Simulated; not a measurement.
Records of electronic-structure calculations.

```cif
data_re11ru
_symmetry_space_group_name_H-M 'P 1'
_symmetry_Int_Tables_number 1
_cell_length_a 2.7608
_cell_length_b 2.7608
_cell_length_c 67.7813
_cell_angle_alpha 90.000
_cell_angle_beta 90.000
_cell_angle_gamma 120.000
_cell_volume 447.41
loop_
_atom_site_label
_atom_site_type_symbol
_atom_site_fract_x
_atom_site_fract_y
_atom_site_fract_z
_atom_site_occupancy
Re1 Re 0.33333 0.66667 0.10327 1
Re2 Re 0.66667 0.33333 0.13616 1
Re3 Re 0.33333 0.66667 0.16905 1
Re4 Re 0.66667 0.33333 0.20193 1
Re5 Re 0.33333 0.66667 0.23482 1
Re6 Re 0.66667 0.33333 0.26771 1
Re7 Re 0.33333 0.66667 0.30059 1
Re8 Re 0.66667 0.33333 0.33348 1
Re9 Re 0.33333 0.66667 0.36637 1
Re10 Re 0.66667 0.33333 0.39925 1
Re11 Re 0.33333 0.66667 0.43214 1
Ru12 Ru 0.66667 0.33333 0.46375 1
Ru13 Ru 0.33333 0.66667 0.49409 1
Re14 Re 0.33333 0.66667 0.56786 1
Re15 Re 0.66667 0.33333 0.60075 1
Re16 Re 0.33333 0.66667 0.63363 1
Re17 Re 0.66667 0.33333 0.66652 1
Re18 Re 0.33333 0.66667 0.69941 1
Re19 Re 0.66667 0.33333 0.73229 1
Re20 Re 0.33333 0.66667 0.76518 1
Re21 Re 0.66667 0.33333 0.79807 1
Re22 Re 0.33333 0.66667 0.83095 1
Re23 Re 0.66667 0.33333 0.86384 1
Re24 Re 0.33333 0.66667 0.89673 1
_calc_subject 'Re(0001) + 2 layers Ru(0001) / 5.0 Å vacuum / Re(0001): current against voltage'
_calc_method 'plane-wave DFT, PBE, PAW files; density and current solved under bias between two reservoirs (Landauer), atoms on ideal sites; PAW set soft_1 (and 2 further levels or steps)'
_calc_program 'unnamed code'
_calc_settings_of_one_run 'cutoff 420 eV, 8×8×1 k-mesh, Fermi-Dirac occupations, smearing width 0.1 eV, lead face Re(0001), overlayer Ru(0001), overlayer layers 2, gap 5 A, plane to plane, PAW set soft 1'
_calc_cost '2 runs, 51 min in all on 4 threads of Arm Neoverse V2, shared host (the runs of this entry)'
_calc_notes 'The program’s warnings: xc potential rough in thin density. Spin-orbit coupling is left out, which matters for Re.'
_calc_conductance_at_0_v '7.6e13 S/m²'
_calc_current_density_at_minus_1_v '-6.97e13 A/m²'
_calc_current_density_at_minus_0p5_v '-2.62e13 A/m²'
_calc_current_density_at_0p5_v '4.60e13 A/m²'
_calc_current_density_at_1_v '7.83e13 A/m²'
_calc_voltage_drop_at_1_v '0.941 V'
```

[Logs are printed without paths, hosts, clocks, repeated set-up lines and the standing remarks that a program may print on its own settings, such as how far it seeks lower states.]

[Hosts, paths, dates, database ids (printed as entryN), source tags and the programs' standing remarks are cut or masked in the printed files.]
